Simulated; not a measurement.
## 2H-MoS2 bilayer (2H stacking) in a perpendicular field

Aim: how the 2H-MoS2 bilayer (2H stacking) screens a field along its normal, and what the field does to its bands. A positive field points along +c.

Calculated with an electronic-structure code; plane-wave DFT, PBE-D3(BJ), built-in PAW, in the first sound run; inputs show where later runs differ.

### Step 1. Starting point

The cell holds 6 atoms: 4 S and 2 Mo. Its edges and angles: a = 3.180 Å, b = 3.180 Å, c = 27.525 Å, α = 90.0°, β = 90.0°, γ = 120.0°. Regions: layer 1: 2H-MoS2, 3 atoms (2 S and 1 Mo); layer 2: 2H-MoS2, 3 atoms (2 S and 1 Mo). Vacuum lies along c.

### Step 2. Relaxing the slab

The starting cell is a guess, so the in-plane lattice and the atoms are relaxed first, with the slab cut off from its images along the normal. The program lengthens the vector along the normal by itself, so c and the volume that it reports differ from the typed ones.

Contents of input.yaml:

```yaml
crystal:
  lattice:
    - [3.18, 0.0, 0.0]
    - [-1.59, 2.753960784, 0.0]
    - [0.0, 0.0, 27.525195476]
  atoms:
    - { symbol: S, position: [0.3333333333, 0.6666666667, 0.3269731548] }
    - { symbol: Mo, position: [0.0, 0.0, 0.3862388145] }
    - { symbol: S, position: [0.3333333333, 0.6666666667, 0.4455044742] }
    - { symbol: S, position: [0.0, 0.0, 0.5544955258] }
    - { symbol: Mo, position: [0.3333333333, 0.6666666667, 0.6137611855] }
    - { symbol: S, position: [0.0, 0.0, 0.6730268452] }
  periodic: [true, true, false]
kpoints:
  mp_grid: { grid: [12, 12, 1] }
hamiltonian:
  xc: pbe
  dispersion: d3bj
scf:
  occupations: { method: fermi_dirac, width: 0.05 }
  convergence: { dr2_threshold: 1.0e-09 }
relax:
  f_tol: 0.004
  max_steps: 90
  cell: {}
output:
  write_potential: true
  write_density: true
  volumetric_format: npy
```

On the command line:

```bash
dft run input.yaml --threads 4 --pin off --max-ram 6144MiB --backend cpu --events-out ev --progress --plain --runs-dir out
```

Numbers of over 12 decimals in the logs are rounded to 6 here.

Output:

```text
Warning: crystal.periodic: the lattice vector that does not repeat stood 0.000° off the slab's normal, 27.525 Å along it as the deck builds it. The run solves the slab on a vector along the normal, 42.850 Å long, with every atom where it was (on the deck's vector they left 18.00 Å outside them, and the widest stretch free of ions among them is 3.00 Å). A fractional position that the run reports is one of the run's ce [...]
Warning: relax.cell: scf.convergence.dr2_threshold = 1e-9 eV is looser than the 1.57383960337e-10 eV advised for a relaxation that steers and ends on the stress (1e-10 eV for each atom of the cell: 6, times the square of relax.cell.stress_2d_tol = 0.05 N/m over 19.5 Å (the atoms' height at the walk's start and 5 Å past either face), 2.561e-2 GPa, over a crystal's default 0.05). What an SCF threshold leaves in a stress goes as its square root, and in the free energy as the threshold itself, and one threshold admits the most on a small cell: [figures from the program's tests cut] Set scf.convergence.dr2_threshold to 1.57383960337e-10 eV or tighter. [rest of the remark cut]
crystal.periodic: the lattice vector that does not repeat stood 0.000° off the slab's normal, 27.525 Å along it as the deck builds it. The run solves the slab on a vector along the normal, 42.850 Å long, with every atom where it was (on the deck's vector they left 18.00 Å outside them, and the widest stretch free of ions among them is 3.00 Å). A fractional position that the run reports is one of the run's cell, which [...]
Engine: dft, aarch64-unknown-linux-gnu
Pseudopotentials: kind: paw
Pseudopotential: S, paw, valence charge 6, recommended cutoff 420 eV (normal), S.paw
Pseudopotential: Mo, paw, valence charge 14, recommended cutoff 420 eV (normal), Mo.paw
Functional definition: PBE
  parameter kappa = 0.804
  parameter beta = 0.066725
  exchange = pbe_x(kappa = kappa, mu = beta*pi^2/3)
  correlation = pbe_c(beta = beta)
Crystal: 6 atoms, lattice volume = 375.266 Å³
Basis set: ecut = 420 eV, 7367 PW (Γ), exchange–correlation on 48×48×576 points (8 copies of the dense FFT grid, shifted against one another)
Bands: 32, of which v1, the nominal top of the filled ones, is band 26 counted from 1 (25 counted from 0)
Symmetry: 12 space group operations
Space group: P-3m1 (ITA 164), of the structure as read, at distance tolerance 7.2e-5 Å
k-points: 19 of 144
Non-local potential: S, projectors of the file, l = 0: 2, l = 1: 2, l = 2: 2
Non-local potential: Mo, projectors of the file, l = 0: 3, l = 1: 2, l = 2: 2, l = 3: 1
PAW form: soft (Blöchl's): semilocal exchange-correlation on the pseudo side does not see the compensation charge
PAW one-centre angular grid: S, 110 points (default); XC on 64 Gauss nodes
PAW one-centre angular grid: Mo, 590 points (default); XC on 64 Gauss nodes
Initial density: superposition of atomic densities (neutral atoms: chi_scale 0, normalization atom), corrected by the library's trained network
Initial wavefunctions: pseudopotential atomic-orbital guess
Functional: x = pbe(κ = 0.804, μ = 0.219515), c = pbe(β = 0.066725)
SCF iter   1: F=—  HF=-13527.581310 eV  |F-HF|=—  |Δ(HF+E_count)|=         —  Δρ=3.16e-3  dr2=1.08e-1  ethr=1.77e-3  ⟨swp⟩=13.4  Hψ=4616  notcnv=0
preconditioner: auto → Resta (q_TF=auto, 1.963 Å⁻¹)  ε∞=3.4  [insulator: Δε(μ)=1.252 eV  Ē_g=7.455 eV  σ=0.050 eV  W_gap=1.00  n_scr=26 (ndim 8)  ℏωp=11.5 eV  f_vac=0.692  D(μ)=0.00/eV (n_scr^D=0)  ε∞_Penn≈3.4  vacuum switching on, ρ_ref=4.0e-3 e/Å³]
SCF iter   2: F=—  HF=-13527.595205 eV  |F-HF|=—  |Δ(HF+E_count)|=   1.39e-2  Δρ=2.50e-3  dr2=1.29e-1  ethr=2.07e-4  ⟨swp⟩=4.1  Hψ=1369  notcnv=0  defer=3
SCF iter   3: F=—  HF=-13527.585444 eV  |F-HF|=—  |Δ(HF+E_count)|=   9.76e-3  Δρ=1.45e-3  dr2=2.14e-3  ethr=2.07e-4  ⟨swp⟩=2.6  Hψ=980  notcnv=0  defer=3
SCF iter   4: F=—  HF=-13527.590026 eV  |F-HF|=—  |Δ(HF+E_count)|=   4.58e-3  Δρ=4.65e-4  dr2=1.66e-3  ethr=4.12e-6  ⟨swp⟩=3.2  Hψ=1390  notcnv=0  defer=3
SCF iter   5: F=—  HF=-13527.590038 eV  |F-HF|=—  |Δ(HF+E_count)|=   1.20e-5  Δρ=1.24e-4  dr2=2.06e-4  ethr=3.20e-6  ⟨swp⟩=2.9  Hψ=963  notcnv=0  defer=3
SCF iter   6: F=—  HF=-13527.590023 eV  |F-HF|=—  |Δ(HF+E_count)|=   1.49e-5  Δρ=4.91e-5  dr2=6.39e-6  ethr=3.96e-7  ⟨swp⟩=3.3  Hψ=1161  notcnv=0  defer=3
SCF iter   7: F=—  HF=-13527.589921 eV  |F-HF|=—  |Δ(HF+E_count)|=   1.02e-4  Δρ=1.63e-5  dr2=3.46e-6  ethr=1.23e-8  ⟨swp⟩=3.3  Hψ=1474  notcnv=0  defer=3
SCF iter   8: F=—  HF=-13527.589911 eV  |F-HF|=—  |Δ(HF+E_count)|=   1.08e-5  Δρ=7.37e-6  dr2=6.15e-7  ethr=6.66e-9  ⟨swp⟩=2.2  Hψ=903  notcnv=0  defer=3
SCF iter   9: F=—  HF=-13527.589911 eV  |F-HF|=—  |Δ(HF+E_count)|=   5.25e-8  Δρ=1.15e-6  dr2=5.31e-9  ethr=1.18e-9  ⟨swp⟩=2.9  Hψ=1204  notcnv=0  defer=3
SCF iter  10: F=-13527.589911 eV  HF=-13527.589911 eV  |F-HF|=2.36e-11  |Δ(HF+E_count)|=   1.25e-9  Δρ=3.04e-7  dr2=5.50e-10  ethr=1.92e-12  ⟨swp⟩=13.6  Hψ=5659  notcnv=0
SCF 1 converged in 10 iterations: F = -13527.589911 eV  dr2 = 5.50e-10
  greatest PAW one-centre occupation: 0.998 electrons in one spin orbital (limit 2), on the Mo atom at site 4 (counted from 0), in its partial waves of l = 0
relax step   1: F+E_penalty+E_count = -13527.58991069 eV  Δ(F+E_penalty+E_count) = +0.000e0 eV  max|allowed force component| = 1.253e0 eV/Å  Δτ_max = 0.0000 Å  P = -7.663 N/m  Ω = 375.266 Å³  fix = [c, alpha, beta]  reactions: c -0.000 N/m  (10 SCF iters, accepted)
Crystal: 6 atoms, lattice volume = 374.060 Å³
Basis set: ecut = 420 eV, 7343 PW (Γ), exchange–correlation on 48×48×576 points (8 copies of the dense FFT grid, shifted against one another)
Initial density: handed on by an earlier stage of this run
Initial wavefunctions: those handed on with the density
iter 1 solved again at ethr=3.48e-4 eV; its pass at ethr=3.10e-3 eV (dr2=1.81e-1 eV) is discarded
SCF iter   1: F=—  HF=-13527.766038 eV  |F-HF|=—  |Δ(HF+E_count)|=         —  Δρ=7.52e-3  dr2=2.06e-1  ethr=3.48e-4  ⟨swp⟩=2.6  Hψ=5002  notcnv=0
eigensolver tolerance schedule calibrated: the retry pair's looser diagonalisation under-reported the residual by θ = 0.12 (0.13/decade); ethr = c·dr2/N_el runs at the constant in force after the calibration composes with the one it found (an armed cap, an earlier calibration), c = 5.9e-2
preconditioner: auto → Resta (q_TF=auto, 1.964 Å⁻¹)  ε∞=3.2  [insulator: Δε(μ)=0.911 eV  Ē_g=7.829 eV  σ=0.050 eV  W_gap=1.00  n_scr=26 (ndim 8)  ℏωp=11.5 eV  f_vac=0.703  D(μ)=0.00/eV (n_scr^D=0)  ε∞_Penn≈3.2  vacuum switching on, ρ_ref=4.4e-3 e/Å³]
[...]
SCF iter   3: F=—  HF=-13527.789355 eV  |F-HF|=—  |Δ(HF+E_count)|=   1.48e-3  Δρ=3.15e-3  dr2=1.06e-1  ethr=1.89e-4  ⟨swp⟩=3.8  Hψ=1341  notcnv=0  defer=3
SCF iter   4: F=—  HF=-13527.780977 eV  |F-HF|=—  |Δ(HF+E_count)|=   8.38e-3  Δρ=7.66e-4  dr2=3.06e-3  ethr=1.89e-4  ⟨swp⟩=3.4  Hψ=1015  notcnv=0  defer=4
SCF iter   5: F=—  HF=-13527.780614 eV  |F-HF|=—  |Δ(HF+E_count)|=   3.63e-4  Δρ=4.94e-4  dr2=2.24e-3  ethr=5.89e-6  ⟨swp⟩=3.9  Hψ=1566  notcnv=0  defer=2
SCF iter   6: F=—  HF=-13527.780427 eV  |F-HF|=—  |Δ(HF+E_count)|=   1.87e-4  Δρ=1.28e-4  dr2=1.43e-4  ethr=4.31e-6  ⟨swp⟩=2.6  Hψ=907  notcnv=0  defer=2
SCF iter   7: F=—  HF=-13527.780426 eV  |F-HF|=—  |Δ(HF+E_count)|=   7.01e-7  Δρ=5.66e-5  dr2=1.67e-5  ethr=2.74e-7  ⟨swp⟩=3.7  Hψ=1407  notcnv=0  defer=2
SCF iter   8: F=—  HF=-13527.780407 eV  |F-HF|=—  |Δ(HF+E_count)|=   1.90e-5  Δρ=1.01e-5  dr2=5.35e-7  ethr=3.22e-8  ⟨swp⟩=3.5  Hψ=1313  notcnv=0  defer=2
SCF iter   9: F=—  HF=-13527.780391 eV  |F-HF|=—  |Δ(HF+E_count)|=   1.66e-5  Δρ=2.23e-6  dr2=2.37e-8  ethr=1.03e-9  ⟨swp⟩=3.2  Hψ=1416  notcnv=0  defer=2
SCF iter  10: F=—  HF=-13527.780391 eV  |F-HF|=—  |Δ(HF+E_count)|=   1.91e-9  Δρ=7.21e-7  dr2=1.50e-9  ethr=4.55e-11  ⟨swp⟩=3.4  Hψ=1389  notcnv=0  defer=2
SCF iter  11: F=-13527.780391 eV  HF=-13527.780391 eV  |F-HF|=1.42e-10  |Δ(HF+E_count)|=  8.11e-10  Δρ=1.23e-7  dr2=6.39e-11  ethr=1.92e-12  ⟨swp⟩=12.5  Hψ=5292  notcnv=0
SCF 3 converged in 11 iterations: F = -13527.780391 eV  dr2 = 6.39e-11
relax step   3: F+E_penalty+E_count = -13527.78039076 eV  Δ(F+E_penalty+E_count) = -5.276e-2 eV  max|allowed force component| = 2.173e-1 eV/Å  Δτ_max = 0.1800 Å  P = +0.399 N/m  Ω = 367.283 Å³  energy of the carried Pulay correction = +2.396e-4 eV  fix = [c, alpha, beta]  reactions: c +0.000 N/m  (11 SCF iters, accepted)
[...]
relax step   4: F+E_penalty+E_count = -13527.79857593 eV  Δ(F+E_penalty+E_count) = -1.819e-2 eV  max|allowed force component| = 2.911e-2 eV/Å  Δτ_max = 0.1462 Å  P = -0.095 N/m  Ω = 368.493 Å³  energy of the carried Pulay correction = +2.030e-4 eV  fix = [c, alpha, beta]  reactions: c -0.000 N/m  (10 SCF iters, accepted)
[...]
relax step   5: F+E_penalty+E_count = -13527.79977470 eV  Δ(F+E_penalty+E_count) = -1.199e-3 eV  max|allowed force component| = 5.865e-3 eV/Å  Δτ_max = 0.0304 Å  P = +0.010 N/m  Ω = 368.582 Å³  energy of the carried Pulay correction = +2.003e-4 eV  fix = [c, alpha, beta]  reactions: c +0.000 N/m  (10 SCF iters, accepted)
[...]
relax step   6: F+E_penalty+E_count = -13527.79980924 eV  Δ(F+E_penalty+E_count) = -3.454e-5 eV  max|allowed force component| = 6.191e-4 eV/Å  Δτ_max = 0.0054 Å  P = -0.009 N/m  Ω = 368.631 Å³  energy of the carried Pulay correction = +1.988e-4 eV  fix = [c, alpha, beta]  reactions: c -0.000 N/m  (9 SCF iters, accepted)
Initial wavefunctions: pseudopotential atomic-orbital guess (no wavefunctions were taken with the density)
iter 1 solved again at ethr=8.50e-8 eV; its pass at ethr=3.10e-3 eV (dr2=4.42e-5 eV) is discarded
SCF iter   1: F=—  HF=-13527.799642 eV  |F-HF|=—  |Δ(HF+E_count)|=         —  Δρ=1.36e-5  dr2=1.04e-7  ethr=8.50e-8  ⟨swp⟩=6.5  Hψ=8055  notcnv=0
preconditioner: auto → Resta (q_TF=auto, 1.968 Å⁻¹)  ε∞=3.2  [insulator: Δε(μ)=1.211 eV  Ē_g=7.792 eV  σ=0.050 eV  W_gap=1.00  n_scr=26 (ndim 8)  ℏωp=11.6 eV  f_vac=0.700  D(μ)=0.00/eV (n_scr^D=0)  ε∞_Penn≈3.2  vacuum switching on, ρ_ref=4.4e-3 e/Å³]
SCF iter   2: F=—  HF=-13527.799599 eV  |F-HF|=—  |Δ(HF+E_count)|=   4.34e-5  Δρ=6.48e-6  dr2=2.35e-8  ethr=2.00e-10  ⟨swp⟩=3.9  Hψ=1870  notcnv=0
SCF iter   3: F=—  HF=-13527.799599 eV  |F-HF|=—  |Δ(HF+E_count)|=   1.96e-8  Δρ=1.85e-6  dr2=2.03e-8  ethr=4.51e-11  ⟨swp⟩=2.9  Hψ=1291  notcnv=0
SCF iter   4: F=—  HF=-13527.799599 eV  |F-HF|=—  |Δ(HF+E_count)|=   1.23e-9  Δρ=6.94e-7  dr2=1.59e-9  ethr=3.91e-11  ⟨swp⟩=2.9  Hψ=999  notcnv=0
SCF iter   5: F=-13527.799599 eV  HF=-13527.799599 eV  |F-HF|=3.35e-10  |Δ(HF+E_count)|=  3.93e-10  Δρ=1.98e-7  dr2=7.58e-11  ethr=1.92e-12  ⟨swp⟩=14.5  Hψ=5267  notcnv=0
SCF 7 converged in 5 iterations: F = -13527.799599 eV  dr2 = 7.58e-11
relax step   7: F+E_penalty+E_count = -13527.79959859 eV  Δ(F+E_penalty+E_count) = +2.106e-4 eV  max|allowed force component| = 6.169e-4 eV/Å  Δτ_max = 0.0000 Å  P = -0.007 N/m  Ω = 368.631 Å³  fix = [c, alpha, beta]  reactions: c -0.000 N/m  stress off target by 6.94e-3 N/m on what of the cell is left free  SCF on the basis re-selected at this cell (its energy is not comparable with the rows above)  (5 SCF iters)
basis re-selected at this cell: Δ(F+E_penalty+E_count) = +2.106e-4 eV, ΔP = +0.002 N/m vs the last step (what re-selecting the basis moved, of the pressure what is left beyond the Pulay correction that the steps carried, after the strain that the cell walked since its last selection, with what the two solves' SCF thresholds leave and, on support functions, any second-order correction that the steps lacked; it is no m [...]
SCF converged after 5 iterations
Free energy (F): -13527.799599 eV
Harris-Foulkes:  -13527.799599 eV  (|F-HF|=3.35e-10)
Internal energy: -13527.799598 eV  (E = F + TS)
E sigma→0 (E₀):  -13527.799598 eV
Entropy (-TS):   -0.000000 eV (-0.000 meV/atom)
Fermi energy:    -4.866122 eV
--- Per-component energies (eV) ---
  E_band       = -1152.434697
  E_kinetic    = 1313.415526
  E_local      = -201712.442020  (includes V_loc(G=0)·N_el)
  E_nonlocal   = 398.408916
  E_hartree    = 99982.846490
  E_xc         = -757.545382
  E_vxc        = -810.724896  (∫ρ·V_xc dr)
  E_paw        = -8803.142544  (= ΣΔE_a)
  E_vpaw       = -306.785286  (= ΣTr[D̂ρ^β])
  E_aug_tail   = 0.000080  (compensation charges beyond the density's cutoff)
  E_ewald      = 96052.911371
  E_disp       = -2.252035  (pairwise vdW)
  E_smearing   = -0.000000  (= −TS)
  E_closure    = -0.000000  (closes the sum)
  Σ components = -13527.799599   (vs F -13527.799599, Δ=0.00e0)
--- Forces (eV/Å), atoms counted from 1 ---
  atom   1  S     -0.00000000     0.00000000     0.00007622
  atom   2  Mo     0.00000000     0.00000000     0.00061692
  atom   3  S     -0.00000000     0.00000000    -0.00012774
  atom   4  S     -0.00000000    -0.00000000     0.00012774
  atom   5  Mo     0.00000000    -0.00000000    -0.00061692
  atom   6  S     -0.00000000    -0.00000000    -0.00007622
  max |Σ_I F_I| component: 1.27e-17 eV/Å
--- 2D stress c σ (N/m, compression-positive) ---
       -0.006942       0.000000      -0.000000
        0.000000      -0.006942      -0.000000
       -0.000000      -0.000000      -0.000000
  P = ½ c Tr σ = -0.0069 N/m
--- Band table (eV; the first three rows and the last of 19) ---
  k-point 0: bands = [... 22 lower, -7.3622, -7.2075, -6.1877, -5.4246, -3.1042, -3.1042, -3.0806, -3.0806, ... 2 higher]
  k-point 1: bands = [... 22 lower, -7.2348, -6.8491, -6.2021, -5.5768, -3.2223, -3.2082, -3.1302, -3.0771, ... 2 higher]
  k-point 2: bands = [... 22 lower, -7.2089, -6.7955, -6.3405, -6.0678, -3.6765, -3.4502, -3.3217, -3.3088, ... 2 higher]
  k-point 18: bands = [... 22 lower, -8.0704, -8.0704, -5.9822, -5.8823, -4.1396, -4.1396, -3.2104, -2.6210, ... 2 higher]
  the weakly bound empty levels are not read free of the cell's end (no_gap_told)
--- Relaxed structure (6 steps of the walk, 6 accepted, 1 SCFs on fresh bases) ---
  F+E_penalty+E_count = -13527.79959859 eV   max|allowed force component| = 6.169e-4 eV/Å   (the final SCF, on the basis selected at the relaxed cell)
  cell:  # Å, volume = 368.6306 Å³
    - [3.151759, 0, 0]
    - [-1.575879, 2.729503, 0]
    - [0, 0, 42.850391]
  atoms:
    - { symbol: S, position: [0.333333, 0.666667, 0.213888] }
    - { symbol: Mo, position: [-2.938670847161162e-17, -5.414748768149112e-17, 0.250471] }
    - { symbol: S, position: [0.333333, 0.666667, 0.287018] }
    - { symbol: S, position: [-3.031197166112875e-17, -5.599801406052543e-17, 0.355338] }
    - { symbol: Mo, position: [0.333333, 0.666667, 0.391885] }
    - { symbol: S, position: [-3.117850564584545e-17, -5.773108202995886e-17, 0.428467] }
```

It took 35 s on 4 threads of Arm Neoverse V2, shared host; peak memory 0.82 GiB.

Relaxation path:

| step | energy less that of the first step (eV) | largest force component (eV/Å) | volume (Å³) |
| --- | --- | --- | --- |
| 1 | 0.0000 | 1.2534 | 375.27 |
| 2 | -0.1377 | 0.8107 | 374.06 |
| 3 | -0.1905 | 0.2173 | 367.28 |
| 4 | -0.2087 | 0.0291 | 368.49 |
| 5 | -0.2099 | 0.0059 | 368.58 |
| 6 | -0.2099 | 0.0006 | 368.63 |
| 7* | -0.2097 | 0.0006 | 368.63 |

Relaxation steps marked * repeat the geometry before them on a plane-wave basis chosen anew for their cell, so energy and pressure can jump there.

The run keeps the 12 symmetry operations that it works with, so distortions that break them were not tested.

| cell as run | before | after | change |
| --- | --- | --- | --- |
| a (Å) | 3.180 | 3.152 | -0.9 % |
| b (Å) | 3.180 | 3.152 | -0.9 % |

The atoms that moved most (Å, along periodic axes as changes of fractional coordinates times the final cell, across vacuum about the mean position):

| atom | dx | dy | dz | length |
| --- | --- | --- | --- | --- |
| S1 | 0.000 | 0.000 | 0.165 | 0.165 |
| S6 | 0.000 | 0.000 | -0.165 | 0.165 |
| Mo5 | 0.000 | 0.000 | -0.101 | 0.101 |
| Mo2 | 0.000 | 0.000 | 0.101 | 0.101 |
| S3 | 0.000 | 0.000 | 0.036 | 0.036 |
| S4 | 0.000 | 0.000 | -0.036 | 0.036 |

The relaxed structure:

```xyz
6
Lattice="3.1518 0.0000 0.0000 -1.5759 2.7295 0.0000 0.0000 0.0000 42.8504" Properties=species:S:1:pos:R:3
S     0.0000    1.8197    9.1652
Mo    0.0000    0.0000   10.7328
S     0.0000    1.8197   12.2988
S     0.0000    0.0000   15.2264
Mo    0.0000    1.8197   16.7924
S     0.0000    0.0000   18.3600
```

The lattice constant a goes from 3.180 to 3.152 Å.

(Continued in part 2 of 4.)

[Logs are printed without paths, hosts, clocks, repeated set-up lines and the standing remarks that a program may print on its own settings, such as how far it seeks lower states.]

[Hosts, paths, dates, database ids (printed as entryN), source tags and the programs' standing remarks are cut or masked in the printed files.]

[Maps of the electrostatic potential energy from the program leave out the sawtooth potential of an applied field or a dipole correction, so their vacuum need not be flat; planar profiles and work functions include it.]
